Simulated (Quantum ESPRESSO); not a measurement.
**O K ELNES/XANES of ThSO (P4/nmm) from DFT**

What does one-electron theory with a core hole give for the O K edge of ThSO (P4/nmm)?

Program: Quantum ESPRESSO 7.5. Level of theory: X-ray absorption near-edge structure, plane-wave PAW PBEsol, one-electron final states by a Lanczos continued fraction, without spin-orbit coupling. Results are calculated unless marked as measured.

**1. Set-up**

Symmetry: P4/nmm, No. 129, tetragonal system. Conventional cell: a = 3.963 Å, b = 3.963 Å, c = 6.746 Å, α = 90.00°, β = 90.00°, γ = 90.00°. Th has 4 O at 2.40 Å and 6 S at 2.99 to 3.73 Å nearest. Nearest to S lie 6 Th at 2.99 to 3.73 Å. Nearest to O lie 4 Th at 2.40 Å. Farther neighbours and most contacts between anions are not listed.

As a file:

```cif
data_structure
_symmetry_space_group_name_H-M 'P 1'
_symmetry_Int_Tables_number 1
_cell_length_a 3.9630
_cell_length_b 3.9630
_cell_length_c 6.7460
_cell_angle_alpha 90.000
_cell_angle_beta 90.000
_cell_angle_gamma 90.000
_cell_volume 105.95
loop_
_atom_site_label
_atom_site_type_symbol
_atom_site_fract_x
_atom_site_fract_y
_atom_site_fract_z
_atom_site_occupancy
Th1 Th 0.50000 0.00000 0.80000 1
Th2 Th 0.00000 0.50000 0.20000 1
S3 S 0.50000 0.00000 0.35300 1
S4 S 0.00000 0.50000 0.64700 1
O5 O 0.50000 0.50000 0.00000 1
O6 O 0.00000 0.00000 0.00000 1
```

**2. Ground state of the crystal**

A plain self-consistent run shows whether there is a gap, which decides the set-up of the core-hole run.

The PAW data sets are made with ld1.x, with reconstruction data.

scf.in

```
&control
   calculation='scf', prefix='x', pseudo_dir='../pp', outdir='tmp', tprnfor=.true.
/
&system
   ibrav=0, nat=6, ntyp=4, nbnd=29
   ecutwfc=88, ecutrho=490
   occupations='smearing', smearing='mv', degauss=0.015
/
&electrons
   conv_thr=6.0e-08, electron_maxstep=120
   mixing_beta=0.5
/
ATOMIC_SPECIES
Th 1.0 Th.pbesol-spfn-kjpaw.UPF
S 1.0 S.pbesol-nl-kjpaw.UPF
O3 1.0 O.pbesol-n-kjpaw.UPF
O 1.0 O.pbesol-n-kjpaw.UPF
CELL_PARAMETERS angstrom
  3.96300000 0.00000000 0.00000000
  0.00000000 3.96300000 0.00000000
  0.00000000 0.00000000 6.74600000
ATOMIC_POSITIONS crystal
Th   0.50000000 0.00000000 0.80000000
Th   0.00000000 0.50000000 0.20000000
S    0.50000000 0.00000000 0.35300000
S    0.00000000 0.50000000 0.64700000
O3   0.50000000 0.50000000 0.00000000
O    0.00000000 0.00000000 0.00000000
K_POINTS automatic
7 7 4 0 0 0
```

Started as:

```bash
$ OMP_NUM_THREADS=1 mpirun --oversubscribe --bind-to none -np 8 pw.x -nk 8 -in scf.in > scf.out
```

The program printed:

```text
     [... banner and references ...]
using ibrav=0 with symmetry is DISCOURAGED, use correct ibrav instead

     G-vector sticks info
     --------------------

     Using Slab Decomposition

     bravais-lattice index     =            0
     lattice parameter (alat)  =       7.4890  a.u.
     unit-cell volume          =     714.9754 (a.u.)^3
     number of atoms/cell      =            6
     number of atomic types    =            4
     number of electrons       =        48.00
     number of Kohn-Sham states=           29
     kinetic-energy cutoff     =      88.0000  Ry
     charge density cutoff     =     490.0000  Ry
     scf convergence threshold =      6.0E-08
     mixing beta               =       0.5000
     number of iterations used =            8  plain     mixing
     Exchange-correlation= SLA  PW   PSX  PSC
                           (   1   4  10   8   0   0   0)

     celldm(1)=   7.488985  celldm(2)=   0.000000  celldm(3)=   0.000000
     celldm(4)=   0.000000  celldm(5)=   0.000000  celldm(6)=   0.000000

     crystal axes: (cart. coord. in units of alat)
               a(1) = (   1.000000   0.000000   0.000000 )
               a(2) = (   0.000000   1.000000   0.000000 )
               a(3) = (   0.000000   0.000000   1.702246 )

     reciprocal axes: (cart. coord. in units 2 pi/alat)
               b(1) = (  1.000000  0.000000  0.000000 )
               b(2) = (  0.000000  1.000000  0.000000 )
               b(3) = (  0.000000  0.000000  0.587459 )

     PseudoPot. #1 for Th:     Pseudo is Projector augmented-wave + core cor, Zval = 12.0

     ../pp/S.pbesol-nl-kjpaw.UPF
     Pseudo is Projector augmented-wave + core cor, Zval =  6.0
     Shape of augmentation charge: PSQ
     Using radial grid of 1151 points,  4 beta functions with:
                l(1) =   0
                l(2) =   0
                l(3) =   1
                l(4) =   1
     Q(r) pseudized with 0 coefficients

     ../pp/O.pbesol-n-kjpaw.UPF
     Pseudo is Projector augmented-wave + core cor, Zval =  6.0
     Shape of augmentation charge: PSQ
     Using radial grid of 1095 points,  4 beta functions with:
                l(1) =   0
[...]
Q(r) pseudized with 0 coefficients

     ../pp/O.pbesol-n-kjpaw.UPF
     Pseudo is Projector augmented-wave + core cor, Zval =  6.0
     Shape of augmentation charge: PSQ
     Using radial grid of 1095 points,  4 beta functions with:
[...]
l(2) =   0
                l(3) =   1
                l(4) =   1
     Q(r) pseudized with 0 coefficients

     atomic species   valence    mass     pseudopotential
     Th               12.00     1.00000     Th( 1.00)
     S                 6.00     1.00000     S ( 1.00)
     O3                6.00     1.00000     O ( 1.00)
     O                 6.00     1.00000     O ( 1.00)

      8 Sym. Ops. (no inversion) found

   Cartesian axes

     site n.     atom                  positions (alat units)
         1        Th     tau(   1) = (   0.5000000   0.0000000   1.3617966  )
         2        Th     tau(   2) = (   0.0000000   0.5000000   0.3404492  )
         3        S      tau(   3) = (   0.5000000   0.0000000   0.6008928  )
         4        S      tau(   4) = (   0.0000000   0.5000000   1.1013530  )
         5        O3     tau(   5) = (   0.5000000   0.5000000   0.0000000  )
         6        O      tau(   6) = (   0.0000000   0.0000000   0.0000000  )

     number of k points=    30  Marzari-Vanderbilt smearing, width (Ry)=  0.0150
                       cart. coord. in units 2pi/alat
        k(    1) = (   0.0000000   0.0000000   0.0000000), wk =   0.0102041
        k(    2) = (   0.0000000   0.0000000   0.1468648), wk =   0.0204082
        k(    3) = (   0.0000000   0.0000000  -0.2937296), wk =   0.0102041
        k(    4) = (   0.0000000   0.1428571   0.0000000), wk =   0.0408163
[...]
estimated scf accuracy    <       0.00000081 Ry

     iteration # 18     ecut=    88.00 Ry     beta= 0.50
     Davidson diagonalization with overlap
     ethr =  8.25E-10,  avg # of iterations =  2.5

     WARNING: integrated charge=    48.00008960, expected=    48.00000000

     total energy              =   -2119.55914204 Ry
     estimated scf accuracy    <       0.00000020 Ry

     iteration # 19     ecut=    88.00 Ry     beta= 0.50
     Davidson diagonalization with overlap
     ethr =  4.07E-10,  avg # of iterations =  5.6

     End of self-consistent calculation

          k = 0.0000 0.0000 0.0000 (  9943 PWs)   bands (ev):

   -26.4091 -26.3221  -7.5890  -5.5300  -4.3781  -4.3781  -4.0134  -3.9523
    -3.9523  -2.7708   0.8951   0.9266   7.4351   7.4465   7.6062   7.6062
     9.0263   9.0263   9.2516  10.3685  10.3685  12.1365  12.1365  12.3125
    13.1760  14.6017  15.2485  15.4507  15.5958

          k = 0.0000 0.0000 0.1469 (  9930 PWs)   bands (ev):

   -26.4078 -26.3234  -7.5769  -5.5299  -4.3686  -4.3686  -4.1925  -3.9633
    -3.9633  -2.5105   0.6673   1.0848   7.1576   7.4364   7.6525   7.6525
[...]
13.3854  14.3992  15.2684  15.5001  15.5223

          k = 0.0000 0.0000-0.2937 (  9934 PWs)   bands (ev):

[...]
13.8703  13.9188  15.2973  15.5119  15.5693

          k = 0.0000 0.1429 0.0000 (  9943 PWs)   bands (ev):

[...]
13.6291  14.7714  15.3786  15.4162  15.4770

          k = 0.0000 0.1429 0.1469 (  9957 PWs)   bands (ev):

[...]
13.8075  14.6157  15.3875  15.3878  15.4854

          k = 0.0000 0.1429-0.2937 (  9954 PWs)   bands (ev):

[...]
k = 0.0000 0.2857 0.0000 (  9954 PWs)   bands (ev):

[...]
k = 0.0000 0.2857-0.2937 (  9970 PWs)   bands (ev):

[...]
k = 0.0000 0.4286-0.2937 (  9990 PWs)   bands (ev):

[...]
k = 0.1429 0.1429-0.2937 (  9990 PWs)   bands (ev):

[...]
k = 0.1429 0.2857-0.2937 (  9958 PWs)   bands (ev):

[...]
k = 0.1429 0.4286-0.2937 (  9976 PWs)   bands (ev):

[...]
k = 0.2857 0.2857-0.2937 (  9982 PWs)   bands (ev):

[...]
k = 0.2857 0.4286 0.1469 (  9957 PWs)   bands (ev):

[...]
k = 0.2857 0.4286-0.2937 (  9952 PWs)   bands (ev):

[...]
k = 0.4286 0.4286 0.0000 (  9966 PWs)   bands (ev):

[...]
15.1157  15.1310  15.6253  15.6327  15.7487

          k = 0.4286 0.4286 0.1469 (  9989 PWs)   bands (ev):

[...]
15.1817  15.1896  15.4860  15.4920  15.6282

          k = 0.4286 0.4286-0.2937 (  9964 PWs)   bands (ev):

   -26.3114 -26.3073  -7.6174  -7.5576  -4.6637  -4.5494  -4.3825  -4.3131
    -2.1754  -2.1435   0.9342   0.9684   6.8190   7.0584   8.6736   8.9167
     8.9948   9.1386   9.3735   9.7427  10.8504  11.0587  11.1600  11.2831
    15.2958  15.3102  15.3601  15.4880  15.5473

     the Fermi energy is    12.8714 ev

     WARNING: integrated charge=    48.00008962, expected=    48.00000000

!    total energy              =   -2119.55914202 Ry
     total all-electron energy =   -107660.743305 Ry
     estimated scf accuracy    <          1.3E-09 Ry
     smearing contrib. (-TS)   =       0.00000108 Ry
     internal energy E=F+TS    =   -2119.55914309 Ry

     The total energy is F=E-TS. E is the sum of the following terms:
     one-electron contribution =     -19.44808446 Ry
     hartree contribution      =      45.07223978 Ry
     xc contribution           =    -215.98916863 Ry
     ewald contribution        =    -222.49030860 Ry
     one-center paw contrib.   =   -1706.70382118 Ry

     convergence has been achieved in  19 iterations

     Forces acting on atoms (cartesian axes, Ry/au):

     atom    1 type  1   force =     0.00000000    0.00000000    0.01035427
     atom    2 type  1   force =     0.00000000    0.00000000   -0.01035427
     atom    3 type  2   force =     0.00000000    0.00000000    0.01832390
     atom    4 type  2   force =     0.00000000    0.00000000   -0.01832390
     atom    5 type  3   force =     0.00000000    0.00000000    0.00000000
     atom    6 type  4   force =     0.00000000    0.00000000    0.00000000

     Total force =     0.029765     Total SCF correction =     0.000034

     XML data file, charge density, pseudopotentials, collected wavefunctions

=------------------------------------------------------------------------------=
   JOB DONE.
=------------------------------------------------------------------------------=
```

The job ended after 64 s (8 MPI ranks of Arm Neoverse V2, shared host; peak memory 0.33 GiB).

Absorbing atoms carry a label of their own (element plus a letter or digit), as the spectrum program needs them as separate species.

The mesh shows a gap of 0.86 eV, so the hole is first treated in a charged cell, without the excited electron.

**3. Spectrum without a core hole, O atom 5**

This cheap baseline ignores the attraction of the hole: it shows the absorber's empty states as they are in the ground state.

The absorber has 4 Th at 2.40 Å (tetrahedral, site symmetry -4m2).

xspectra.in

```
&input_xspectra
   calculation='xanes_dipole', edge='K'
   prefix='x', outdir='tmp', xiabs=3, xe0=12.7442
   xonly_plot=.false., x_save_file='xanes.sav'
   xniter=3000, xcheck_conv=20, xerror=0.005
   xcoordcrys=.false., xepsilon(1)=1, xepsilon(2)=0, xepsilon(3)=0
/
&plot
   xnepoint=413, xemin=-10, xemax=45, terminator=.true., cut_occ_states=.true.
   xgamma=0.4
/
&pseudos
   filecore='../O.wfc'
/
&cut_occ
   cut_desmooth=0.1, cut_stepl=0.05, cut_stepu=0.05, cut_ierror=1e-5
/
5 5 3 0 0 0
```

Started as:

```bash
$ OMP_NUM_THREADS=1 mpirun --oversubscribe --bind-to none -np 8 xspectra.x -nk 8 -in xspectra.in > xspectra.out
```

The program printed:

```text
     [... banner and references ...]
Reading input_file

     calculation: xanes_dipole

     xepsilon  [cartesian coordinates]:   1.000000   0.000000   0.000000

     xonly_plot: FALSE
        => complete calculation: Lanczos + spectrum plot

     filecore (core-wavefunction file): ../O.wfc

     main plot parameters:
        cut_occ_states: TRUE
        gamma_mode:  constant
        -> using xgamma [eV]:  0.40
        xemin [eV]: -10.00
        xemax [eV]:  45.00
        xnepoint:  413
        xe0 [eV]:  12.744200 (energy zero read in input file)

[...]
Results of STEP 1 successfully written in x_save_file
     x_save_file name:
     ->  xanes.sav
     x_save_file version:  2

     ... End STEP 1 ...

     ... Begin STEP 2 ...

     The spectrum is calculated using the following parameters:
        xe0 [eV]:   12.7442
        the occupied states are elimintate from the spectrum
        xemin [eV]: -10.00
        xemax [eV]:  45.00
        xnepoint:  413
        constant broadening parameter [eV]:    0.400
        Core level energy [eV]:  -543.1
         (from electron binding energy of neutral atoms in X-ray data booklet)

     Cross-section successfully written in xanes.dat

     ... End STEP 2 ...

                                END JOB XSpectra
```

Elapsed: 74 s, on 8 MPI ranks; peak memory 0.24 GiB.

The O K spectrum, O atom 5, no core hole (energy from the lowest empty level; intensity scaled to a mean of 1 over the first 20 eV; the points at xe0, where the cut of filled states can leave a spike, are interpolated; polarised curves are means over the symmetry-equivalent atoms):

| E (eV) | isotropic | ε ⊥ c | ε ∥ c |
| --- | --- | --- | --- |
| -2.0 | 0.04 | 0.04 | 0.04 |
| -1.5 | 0.05 | 0.04 | 0.05 |
| -1.0 | 0.06 | 0.05 | 0.06 |
| -0.5 | 0.07 | 0.07 | 0.08 |
| 0.0 | 0.09 | 0.08 | 0.11 |
| 0.5 | 0.14 | 0.12 | 0.16 |
| 1.0 | 0.23 | 0.20 | 0.27 |
| 1.5 | 0.39 | 0.37 | 0.44 |
| 2.0 | 0.72 | 0.72 | 0.71 |
| 2.5 | 1.05 | 0.97 | 1.23 |
| 3.0 | 1.40 | 1.14 | 1.91 |
| 3.5 | 1.17 | 1.00 | 1.51 |
| 4.0 | 0.93 | 0.91 | 0.98 |
| 4.5 | 1.18 | 1.27 | 0.99 |
| 5.0 | 1.50 | 1.57 | 1.38 |
| 5.5 | 1.97 | 1.96 | 1.98 |
| 6.0 | 2.15 | 2.02 | 2.42 |
| 6.5 | 2.12 | 1.99 | 2.39 |
| 7.0 | 2.11 | 1.99 | 2.36 |
| 7.5 | 1.58 | 1.57 | 1.60 |
| 8.0 | 1.10 | 1.23 | 0.83 |
| 8.5 | 1.01 | 1.08 | 0.86 |
| 9.0 | 1.20 | 1.19 | 1.22 |
| 9.5 | 1.08 | 1.11 | 1.03 |
| 10.0 | 0.96 | 1.01 | 0.86 |
| 10.5 | 0.90 | 1.03 | 0.64 |
| 11.0 | 0.86 | 1.01 | 0.56 |
| 11.5 | 0.94 | 1.11 | 0.58 |
| 12.0 | 1.03 | 1.11 | 0.86 |
| 12.5 | 0.90 | 0.89 | 0.92 |
| 13.0 | 0.70 | 0.75 | 0.60 |
| 13.5 | 0.68 | 0.69 | 0.66 |
| 14.0 | 0.80 | 0.82 | 0.77 |
| 14.5 | 0.75 | 0.81 | 0.64 |
| 15.0 | 0.69 | 0.72 | 0.64 |
| 15.5 | 0.75 | 0.75 | 0.74 |
| 16.0 | 0.94 | 0.99 | 0.83 |
| 16.5 | 0.88 | 0.90 | 0.83 |
| 17.0 | 0.68 | 0.70 | 0.64 |
| 17.5 | 0.56 | 0.52 | 0.64 |
| 18.0 | 0.65 | 0.60 | 0.74 |
| 18.5 | 0.81 | 0.78 | 0.87 |
| 19.0 | 0.90 | 0.89 | 0.93 |
| 19.5 | 0.96 | 0.92 | 1.04 |
| 20.0 | 0.90 | 0.91 | 0.88 |
| 20.5 | 0.64 | 0.64 | 0.64 |
| 21.0 | 0.51 | 0.49 | 0.56 |
| 21.5 | 0.45 | 0.40 | 0.55 |
| 22.0 | 0.48 | 0.39 | 0.65 |
| 22.5 | 0.54 | 0.42 | 0.78 |
| 23.0 | 0.57 | 0.49 | 0.72 |
| 23.5 | 0.50 | 0.45 | 0.58 |
| 24.0 | 0.46 | 0.44 | 0.51 |
| 24.5 | 0.44 | 0.42 | 0.47 |
| 25.0 | 0.47 | 0.45 | 0.52 |
| 25.5 | 0.42 | 0.42 | 0.44 |
| 26.0 | 0.43 | 0.40 | 0.48 |
| 26.5 | 0.49 | 0.46 | 0.56 |
| 27.0 | 0.48 | 0.45 | 0.54 |
| 27.5 | 0.46 | 0.40 | 0.58 |
| 28.0 | 0.44 | 0.36 | 0.59 |
| 28.5 | 0.42 | 0.38 | 0.50 |
| 29.0 | 0.50 | 0.47 | 0.56 |
| 29.5 | 0.54 | 0.49 | 0.66 |
| 30.0 | 0.53 | 0.49 | 0.60 |
| 30.5 | 0.60 | 0.61 | 0.58 |
| 31.0 | 0.68 | 0.68 | 0.68 |
| 31.5 | 0.69 | 0.67 | 0.72 |
| 32.0 | 0.74 | 0.79 | 0.63 |

Main maxima below 24 eV (height): 3.2 eV (1.46), 5.9 eV (2.19), 6.8 eV (2.16), 8.9 eV (1.20), 12.1 eV (1.04) and 19.7 eV (0.99). A K edge sees empty p states; the first features are O p mixed into the empty 5f states of Th, followed by its 6d bands.

**4. Another broadening**

The final state's lifetime shortens with energy, so measured features broaden above the edge; the saved Lanczos coefficients are redrawn with a width that grows.

xspectra_plot.in

```
&input_xspectra
   calculation='xanes_dipole', edge='K'
   prefix='x', outdir='tmp', xiabs=3, xe0=12.7442
   xonly_plot=.true., x_save_file='xanes.sav'
   xniter=3000, xcheck_conv=20, xerror=0.005
   xcoordcrys=.false., xepsilon(1)=1, xepsilon(2)=0, xepsilon(3)=0
/
&plot
   xnepoint=413, xemin=-10, xemax=45, terminator=.true., cut_occ_states=.true.
   gamma_mode='variable', gamma_energy(1)=4, gamma_energy(2)=25, gamma_value(1)=0.3, gamma_value(2)=2.5
/
&pseudos
   filecore='../O.wfc'
/
&cut_occ
   cut_desmooth=0.1, cut_stepl=0.05, cut_stepu=0.05, cut_ierror=1e-5
/
5 5 3 0 0 0
```

Started as:

```bash
$ OMP_NUM_THREADS=1 xspectra.x -in xspectra_plot.in > xspectra_plot.out
```

The program printed:

```text
     [... banner and references ...]
Reading input_file
     -------------------------------------------------------------------------

     calculation: xanes_dipole

     xonly_plot: TRUE
        => only the spectrum plot

     main plot parameters:
        cut_occ_states: TRUE
        gamma_mode:  variable
        -> first, constant up to point ( 4.00, 0.30) [eV]
        -> then, linear up to point (25.00, 2.50) [eV]
        -> finally, constant up to xemax
        xemin [eV]: -10.00
        xemax [eV]:  45.00
        xnepoint:  413
[...]
xemin [eV]: -10.00
        xemax [eV]:  45.00
        xnepoint:  413
        energy-dependent broadening parameter:
         -> first, constant up to point ( 4.00, 0.30) [eV]
         -> then, linear up to point (25.00, 2.50) [eV]
         -> finally, constant up to xemax
        Core level energy [eV]:  -543.1
         (from electron binding energy of neutral atoms in X-ray data booklet)

     Cross-section successfully written in xanes.dat

     -------------------------------------------------------------------------
                                END JOB XSpectra
     -------------------------------------------------------------------------
[key lines of the parts left out:]
Fermi level [eV]:  13.1760
```

It took 2.8 s on 1 MPI rank; peak memory 0.05 GiB.

With a Lorentzian half width 0.3 eV up to 4 eV, rising linearly to 2.5 eV at 25 eV (counted from xe0, 0.4 eV below the zero used here), the maxima are 3.2 eV (1.68) and 5.9 eV (2.09).

**5. Reference energy of the supercell**

The photon energy needs a difference of total energies, so the cell and mesh of the coming hole run are first run without a hole.

scf.in

```
&control
   calculation='scf', prefix='x', pseudo_dir='../pp', outdir='tmp', tprnfor=.true.
/
&system
   ibrav=0, nat=12, ntyp=3, nbnd=52
   ecutwfc=88, ecutrho=490
   occupations='fixed'
/
&electrons
   conv_thr=1.2e-07, electron_maxstep=120
   mixing_beta=0.5
/
ATOMIC_SPECIES
Th 1.0 Th.pbesol-spfn-kjpaw.UPF
S 1.0 S.pbesol-nl-kjpaw.UPF
O 1.0 O.pbesol-n-kjpaw.UPF
CELL_PARAMETERS angstrom
  -3.96300000 3.96300000 0.00000000
  -3.96300000 -3.96300000 0.00000000
  3.96300000 0.00000000 6.74600000
ATOMIC_POSITIONS crystal
Th   0.15000000 0.15000000 0.80000000
Th   0.65000000 0.65000000 0.80000000
Th   0.35000000 0.85000000 0.20000000
Th   0.85000000 0.35000000 0.20000000
S    0.92650000 0.92650000 0.35300000
S    0.42650000 0.42650000 0.35300000
S    0.57350000 0.07350000 0.64700000
S    0.07350000 0.57350000 0.64700000
O    0.00000000 0.50000000 0.00000000
O    0.50000000 0.00000000 0.00000000
O    0.00000000 0.00000000 0.00000000
O    0.50000000 0.50000000 0.00000000
K_POINTS automatic
4 4 4 0 0 0
```

Started as:

```bash
$ OMP_NUM_THREADS=1 mpirun --oversubscribe --bind-to none -np 8 pw.x -nk 8 -in scf.in > scf.out
```

The program printed:

```text
     [... banner and references ...]
[banner, memory and clock lines left out]
Found identity + ( -0.5000 -0.5000  0.0000) symmetry
     This is a supercell, fractional translations are disabled
     using ibrav=0 with symmetry is DISCOURAGED, use correct ibrav instead

     G-vector sticks info

     bravais-lattice index     =            0
     lattice parameter (alat)  =      10.5910  a.u.
     unit-cell volume          =    1429.9507 (a.u.)^3
     number of atoms/cell      =           12
[...]
Forces acting on atoms (cartesian axes, Ry/au):

     atom    1 type  1   force =     0.00000525    0.00000000    0.01037906
     atom    2 type  1   force =    -0.00000525    0.00000000    0.01037906
     atom    3 type  1   force =    -0.00000000   -0.00000525   -0.01037906
[...]
atom   11 type  3   force =     0.00000000    0.00000000    0.00000000
     atom   12 type  3   force =     0.00000000    0.00000000    0.00000000

     Total force =     0.042047     Total SCF correction =     0.000445

     XML data file, charge density, pseudopotentials, collected wavefunctions
[key lines of the parts left out:]
!    total energy              =   -4239.11821549 Ry
convergence has been achieved in  19 iterations
```

It took 2.4 min on 8 MPI ranks; peak memory 0.63 GiB; 19 min of CPU time.

Reference energy: -2929598.069 eV with the cores included.

(Part 1 of 4 ends here.)

[Banner, clock and machine lines of the logs are left out without a mark of their own.]

[Logs are printed without paths, hosts, clocks, repeated set-up lines and the standing remarks that a program may print on its own settings, such as how far it seeks lower states.]

[Hosts, paths, dates, database ids (printed as entryN), source tags and the programs' standing remarks are cut or masked in the printed files.]

[Lists of maxima count a maximum above −3 eV only where it reaches 4 % of the highest in the window and stands out from its surroundings by 2 % of it (1.5 % where it reaches 55 %); shoulders and weaker maxima are passed over, and of the rest the first, up to two pre-edge ones and the few strongest are named.]
